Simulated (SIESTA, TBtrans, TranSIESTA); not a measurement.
# Transport through CO in line between two Cr chains, part 2 of 4

How does CO in line between two Cr chains carry current as the voltage rises? The current runs along the third cell vector; the first and last atoms are layers of the leads.

SIESTA 5.4.2, TranSIESTA 5.4.2 and TBtrans 5.4.2; PBE, numerical atomic orbitals (DZP), PseudoDojo norm-conserving files converted to PSML; Green functions with half-infinite leads (the session's first sound run).

So far. Step 2 (The electrode): SIESTA lists orbital radii in bohr. The longest on the lead's atoms, 7.52 bohr, is 3.98 Å, so two such orbitals overlap up to 7.96 Å; the nearest atoms of layers two apart are 12.00 Å apart. The projectors of the pseudopotentials let the Hamiltonian reach a little farther than the overlap.

## (3) Self-consistent junction, 0 V

This step: PBE, numerical atomic orbitals (DZP), PseudoDojo norm-conserving files converted to PSML; open system by non-equilibrium Green functions (TranSIESTA 5.4.2).

Now the junction itself. A periodic cycle gives a start, then the density is found from Green functions with open boundaries, summed on a complex contour that starts below the deepest valence shell.

DEV.fdf reads:

```
SystemLabel DEV
NumberOfAtoms 14
NumberOfSpecies 3
%block ChemicalSpeciesLabel
  1 24 Cr
  2 6 C
  3 8 O
%endblock ChemicalSpeciesLabel
LatticeConstant 1.0 Ang
%block LatticeVectors
  9.000000 0.000000 0.000000
  0.000000 9.000000 0.000000
  0.000000 0.000000 30.969700
%endblock LatticeVectors
AtomicCoordinatesFormat Ang
%block AtomicCoordinatesAndAtomicSpecies
  4.500000 4.500000 1.200000 1
  4.500000 4.500000 3.600000 1
  4.500000 4.500000 6.000000 1
  4.500000 4.500000 8.400000 1
  4.500000 4.500000 10.800000 1
  4.500000 4.500000 13.200000 1
  4.500000 4.500000 14.959900 2
  4.500000 4.500000 16.119900 3
  4.500000 4.500000 17.769700 1
  4.500000 4.500000 20.169700 1
  4.500000 4.500000 22.569700 1
  4.500000 4.500000 24.969700 1
  4.500000 4.500000 27.369700 1
  4.500000 4.500000 29.769700 1
%endblock AtomicCoordinatesAndAtomicSpecies
%block DM.InitSpin
  1 4.00
  2 4.00
  3 4.00
  4 4.00
  5 4.00
  6 4.00
  9 4.00
  10 4.00
  11 4.00
  12 4.00
  13 4.00
  14 4.00
%endblock DM.InitSpin
XC.Functional GGA
XC.Authors PBE
PAO.BasisSize DZP
PAO.EnergyShift 0.01 Ry
PAO.SplitNorm 0.15
Mesh.Cutoff 300 Ry
ElectronicTemperature 300 K
Spin polarized
MaxSCFIterations 200
SCF.MustConverge true
SCF.DM.Tolerance 0.002
SCF.H.Tolerance 0.03 eV
TS.SCF.DM.Tolerance 0.0001
TS.SCF.H.Tolerance 2.205e-04 Ry
SCF.Mixer.Method Pulay
SCF.Mixer.Weight 0.05
SCF.Mixer.History 10
WriteMullikenPop 1
%block kgrid.MonkhorstPack
  1 0 0 0.0
  0 1 0 0.0
  0 0 5 0.0
%endblock kgrid.MonkhorstPack
%block TS.Elecs
  Left
  Right
%endblock TS.Elecs
%block TS.Elec.Left
  HS ELEC.TSHS
  DM-init bulk
  chemical-potential Left
  semi-inf-direction -A3
  electrode-position 1
  bulk true
  Eta 0.0001 eV
  Out-of-core true
  tbt.Out-of-core false
%endblock TS.Elec.Left
%block TS.Elec.Right
  HS ELEC.TSHS
  DM-init bulk
  chemical-potential Right
  semi-inf-direction +A3
  electrode-position end -1
  bulk true
  Eta 0.0001 eV
  Out-of-core true
  tbt.Out-of-core false
%endblock TS.Elec.Right
%block TS.ChemPots
  Left
  Right
%endblock TS.ChemPots
%block TS.ChemPot.Left
  mu V/2
  contour.eq
    begin
      C-Left
      T-Left
    end
%endblock TS.ChemPot.Left
%block TS.Contour.C-Left
  part circle
  from -90.0 eV + V/2 to -10 kT + V/2
  points 40
  method g-legendre
%endblock TS.Contour.C-Left
%block TS.Contour.T-Left
  part tail
  from prev to inf
  points 10
  method g-fermi
%endblock TS.Contour.T-Left
%block TS.ChemPot.Right
  mu -V/2
  contour.eq
    begin
      C-Right
      T-Right
    end
%endblock TS.ChemPot.Right
%block TS.Contour.C-Right
  part circle
  from -90.0 eV - V/2 to -10 kT - V/2
  points 40
  method g-legendre
%endblock TS.Contour.C-Right
%block TS.Contour.T-Right
  part tail
  from prev to inf
  points 10
  method g-fermi
%endblock TS.Contour.T-Right
TS.Elecs.Neglect.Principal true
TS.Contours.Eq.Pole 2.5 eV
%block TS.Contours.nEq
  neq
%endblock TS.Contours.nEq
%block TS.Contour.nEq.neq
  part line
  from -|V|/2 - 5 kT to |V|/2 + 5 kT
  delta 0.02 eV
  method mid-rule
%endblock TS.Contour.nEq.neq
SaveElectrostaticPotential true
DM.UseSaveDM true
SolutionMethod transiesta
TS.Voltage 0 eV
TS.SCF.dQ.Converge false
TS.Contours.nEq.Eta 0.005 eV
```

The run is started by

```
> OMP_NUM_THREADS=1 mpirun -n 4 siesta DEV.fdf > main.scf0.out
```

The program printed:

```text
[set-up: chosen lines alone; mixer, timer, moment and ruler lines and repeats of a warning are left out throughout]
                           *  WELCOME TO SIESTA  *
reinit: Reading from file DEV.fdf
reinit: System Label: DEV
Semicore shell(s) with  8 electrons included in the valence for Cr
# WARNING: This information might be incomplete!
siesta: System type = chain
initatomlists: Number of atoms, orbitals, and projectors:     14   254   237
redata: Spin configuration                          = collinear
redata: Mesh Cutoff                                 =   300.0000 Ry
redata: Max. number of SCF Iter                     =      200
Total number of electrons:   178.000000
siesta: k-grid: Number of k-points = 3
ts: Voltage                                         =    0.0000 Volts
ts: Electronic temperature                          =  300.000000 K
ts: Solution method                                 =    BTD
ts:           >> Electrodes <<
ts: >> Left
ts:   Semi-infinite direction for electrode         = negative wrt. E3
ts:   Chemical shift                                =    0.000000 eV
ts:   Electronic temperature                        =  300.000000 K
ts:   Bulk H, S in electrode region                 =    T
ts: >> Right
ts:   Semi-infinite direction for electrode         = positive wrt. E3
ts:   Chemical shift                                =    0.000000 eV
ts:   Electronic temperature                        =  300.000000 K
ts:   Bulk H, S in electrode region                 =    T
ts:            >> Residual contour <<
ts:    Number of poles                              =   16
ts:          >> Equilibrium contour <<
 Left principal cell is perfect!
 Right principal cell is perfect!
Attempting to read DM, EDM from TSDE file... Failed...
Attempting to read DM from file... Failed...
transiesta: Initialization run using siesta
InitMesh: MESH = 96 x 96 x 324 = 2985984
InitMesh: Mesh cutoff (required, used) =   300.000   302.495 Ry
[...]
iscf     Eharris(eV)        E_KS(eV)     FreeEng(eV)     dDmax    Ef(eV) dHmax(eV)
   scf:    1   -28749.039002   -29339.293800   -29339.404820  1.227178  0.122881 36.058264
   scf:    2   -29414.882504   -29437.804582   -29437.870505  1.237947 -0.656118 70.919358
   scf:    3   -29506.491921   -29496.058302   -29496.130558  0.776396 -1.014559 39.041943
   scf:    4   -29352.913829   -29499.631540   -29499.725156  0.720763 -1.806427 62.687708
   scf:    5   -29543.463671   -29579.874724   -29579.961685  0.640601 -2.479056 36.841203
   scf:    6   -29607.336903   -29606.910670   -29606.973695  0.504930 -2.936559 13.175726
   scf:    7   -29613.939780   -29610.812282   -29610.882514  0.053614 -2.930508 11.378695
   scf:    8   -29615.050225   -29613.221550   -29613.294181  0.052892 -2.972416 10.804047
   scf:    9   -29613.523712   -29615.482692   -29615.515789  0.149971 -3.175076  5.150498
   scf:   10   -29616.552602   -29616.388961   -29616.423335  0.085186 -3.156442  3.968714
   scf:   11   -29611.344342   -29615.152579   -29615.195213  0.165405 -3.157394 10.458026
   scf:   12   -29617.285703   -29616.617689   -29616.661593  0.124601 -3.177369  3.810315
   scf:   13   -29615.361212   -29616.404335   -29616.435280  0.051223 -3.229857  5.076302
   scf:   14   -29614.718783   -29616.387146   -29616.419692  0.068578 -3.120380  4.644198
   scf:   15   -29616.949676   -29616.974853   -29617.005043  0.055107 -3.156335  1.918932
   scf:   16   -29617.047594   -29617.036302   -29617.070313  0.012751 -3.138272  0.541142
   scf:   17   -29617.031859   -29617.040730   -29617.074447  0.008601 -3.137755  0.549426
   scf:   18   -29617.045822   -29617.047924   -29617.082406  0.005218 -3.132148  0.210793
   scf:   19   -29617.056646   -29617.052871   -29617.085745  0.008728 -3.136516  0.215446
   scf:   20   -29617.053582   -29617.053531   -29617.085655  0.004160 -3.138157  0.315264
   scf:   21   -29617.058001   -29617.057020   -29617.088273  0.003356 -3.142300  0.136390
   scf:   22   -29617.059511   -29617.058497   -29617.089179  0.004121 -3.144554  0.093908
   scf:   23   -29617.060295   -29617.059562   -29617.089705  0.002048 -3.145671  0.067422
   scf:   24   -29617.060463   -29617.060058   -29617.089932  0.001630 -3.145834  0.037093
[... further lines left out ...]
ts-q:    65.323    55.285     0.698    55.285     0.701  0.846E-02  0.574E+02
ts-scf:   11   -36730.118518   -36730.098919   -36730.098919  0.000628 -3.146878  0.038853
ts-q:    65.328    55.285     0.696    55.285     0.700  0.924E-02  0.574E+02
ts-scf:   12   -36730.123886   -36730.111401   -36730.111401  0.002266 -3.146878  0.009498
ts-q:    65.329    55.285     0.696    55.285     0.699  0.989E-02  0.574E+02
ts-scf:   13   -36730.126924   -36730.119162   -36730.119162  0.000777 -3.146878  0.008480
ts-q:    65.336    55.285     0.691    55.285     0.697  0.901E-02  0.574E+02
ts-scf:   14   -36730.028103   -36730.073565   -36730.073565  0.004551 -3.146878  0.003569
ts-q:    65.337    55.285     0.690    55.285     0.696  0.889E-02  0.574E+02
ts-scf:   15   -36730.058895   -36730.066229   -36730.066229  0.000575 -3.146878  0.002717
ts-q:    65.338    55.285     0.690    55.285     0.696  0.908E-02  0.574E+02
ts-scf:   16   -36730.050818   -36730.058523   -36730.058523  0.000613 -3.146878  0.001856
ts-q:    65.339    55.285     0.689    55.285     0.696  0.905E-02  0.574E+02
ts-scf:   17   -36730.039328   -36730.048925   -36730.048925  0.000293 -3.146878  0.002138
ts-q:    65.339    55.285     0.689    55.285     0.695  0.910E-02  0.574E+02
ts-scf:   18   -36730.049651   -36730.049288   -36730.049288  0.000151 -3.146878  0.001803
ts-q:    65.340    55.285     0.689    55.285     0.695  0.909E-02  0.574E+02
ts-scf:   19   -36730.045113   -36730.047200   -36730.047200  0.000450 -3.146878  0.001394
ts-q:    65.340    55.285     0.689    55.285     0.695  0.908E-02  0.574E+02
ts-scf:   20   -36730.047026   -36730.047113   -36730.047113  0.000123 -3.146878  0.001193
ts-q:    65.341    55.285     0.688    55.285     0.695  0.909E-02  0.574E+02
ts-scf:   21   -36730.045338   -36730.046225   -36730.046225  0.000371 -3.146878  0.000700
ts-q:    65.341    55.285     0.688    55.285     0.695  0.911E-02  0.574E+02
ts-scf:   22   -36730.045373   -36730.045799   -36730.045799  0.000040 -3.146878  0.000713
SCF Convergence by DM+H criterion
max |DM_out - DM_in|         :     0.0000396541
max |H_out - H_in|      (eV) :     0.0007128313
     Q(TS) - Q(dev)          :     0.0091129379
SCF cycle converged after 22 iterations
[...]
siesta: E_KS(eV) =           -29617.2891
[...]
Max    8.453154    constrained
[...]
Max    8.453154    constrained
[...]
transiesta: Charge distribution, target =    178.00000
Total charge                  [Q]  :    117.69649     60.31263    178.00911
Device                        [D]  :     41.18589     24.15473
Left                          [E1] :    37.61768     17.66765
Left                 / device [C1] :     0.40816      0.27999
Right                         [E2] :    37.61768     17.66765
Right                / device [C2] :     0.42054      0.27446
Other                         [O]  :      0.44652      0.26814
Excess charge                [dQ]  :  9.11294E-03
[...]
siesta: Final energy (eV):
siesta:  Band Struct. =   -5476.836675
siesta:       Kinetic =   13337.327638
siesta:       Hartree =   23458.320731
siesta:         Edftu =       0.000000
siesta:       Eso     =       0.000000
siesta:    Ext. field =       0.000000
siesta:         Exch. =   -4270.297365
siesta:         Corr. =    -240.362363
siesta:     Bulk bias =       0.000000
siesta:   Exch.-corr. =   -4510.659728
siesta:  Ion-electron =  -61116.455966
siesta:       Ion-ion =    -785.821787
siesta:       Ekinion =       0.000000
siesta: D3 dispersion =       0.000000
siesta:         Total =  -29617.289112
ts:         E-dN  =       0.000000
ts:     Band Stru =   -1923.534891
ts:       Kinetic =    4720.540610
ts:      Ion-elec =  -59612.425626
ts:         Total =  -36730.045799
siesta:         Fermi =      -3.146878
siesta: Atomic forces (eV/Ang):
siesta:      1    0.000000    0.000000    0.001535
siesta:      2   -0.000000   -0.000000    0.004058
siesta:      3    0.000000    0.000000   -0.026610
siesta:      4   -0.000000   -0.000000   -0.548678
siesta:      5   -0.000000    0.000000    1.267546
siesta:      6   -0.000000   -0.000000    0.670987
siesta:      7   -0.000000   -0.000000   -8.453154
siesta:      8   -0.000000   -0.000000    3.635824
siesta:      9    0.000000    0.000000    3.876294
siesta:     10    0.000000   -0.000000   -0.559542
siesta:     11    0.000000   -0.000000    0.196875
siesta:     12   -0.000000    0.000000   -0.048279
siesta:     13   -0.000000    0.000000   -0.002349
siesta:     14   -0.000000   -0.000000   -0.001621
siesta: ----------------------------------------
siesta:    Tot    0.000000    0.000000    0.012887
[...]
WARNING: BASIS_ENTHALPY and BASIS_HARRIS_ENTHALPY files are deprecated. They will be removed in future releases.
[...]
Mulliken Atomic Populations:
Atom #   charge [q] valence [e]      Sz [e]  Species
     1    -0.000000   14.000000    5.032104  Cr
     2    -0.000001   14.000001    5.032107  Cr
     3     0.001861   13.998139    5.030446  Cr
     4     0.011394   13.988606    5.008651  Cr
     5    -0.016159   14.016159    4.793900  Cr
     6     0.055791   13.944209    3.699325  Cr
     7    -0.395097    4.395097   -0.387289  C
     8     0.135374    5.864626   -0.066315  O
     9     0.209639   13.790361    4.262831  Cr
    10    -0.021745   14.021745    4.865840  Cr
    11     0.009816   13.990184    5.014355  Cr
    12     0.000013   13.999987    5.033698  Cr
    13    -0.000000   14.000000    5.032105  Cr
    14     0.000000   14.000000    5.032104  Cr
-------------------------------------------
 Total    -0.009113               57.383860
[...]
dhscf: Vacuum level (max, mean) =    0.400792    0.138243 eV
[...]
Job completed
Job completed
```

Wall time 57 s (4 MPI ranks of Arm Neoverse V2, shared host); peak memory 1.3 GiB.

Numbers from this step:

```
orbitals                         : 254
excess charge of the open region : 0.00911 e
```

Mulliken moment by atom:

```tsv
atom	Mulliken moment (μB)
Cr1	5.03
Cr2	5.03
Cr3	5.03
Cr4	5.01
Cr5	4.79
Cr6	3.70
C7	-0.39
O8	-0.07
Cr9	4.26
Cr10	4.87
Cr11	5.01
Cr12	5.03
Cr13	5.03
Cr14	5.03
```

The open region is not held to a fixed charge; it ends 0.0091 electron over neutrality, which is small. The largest force on an atom between the electrode layers and over 3 Å from them is 8.5 eV/Å, so this geometry lies far from its minimum at this level.

(Continued in part 3 of 4.)

[Logs are printed without paths, hosts, clocks, repeated set-up lines and the standing remarks that a program may print on its own settings, such as how far it seeks lower states.]

[Hosts, paths, dates, database ids (printed as entryN), source tags and the programs' standing remarks are cut or masked in the printed files.]

[The hand estimate by Mott's formula is printed only where it lies within 25 % of the full integral.]
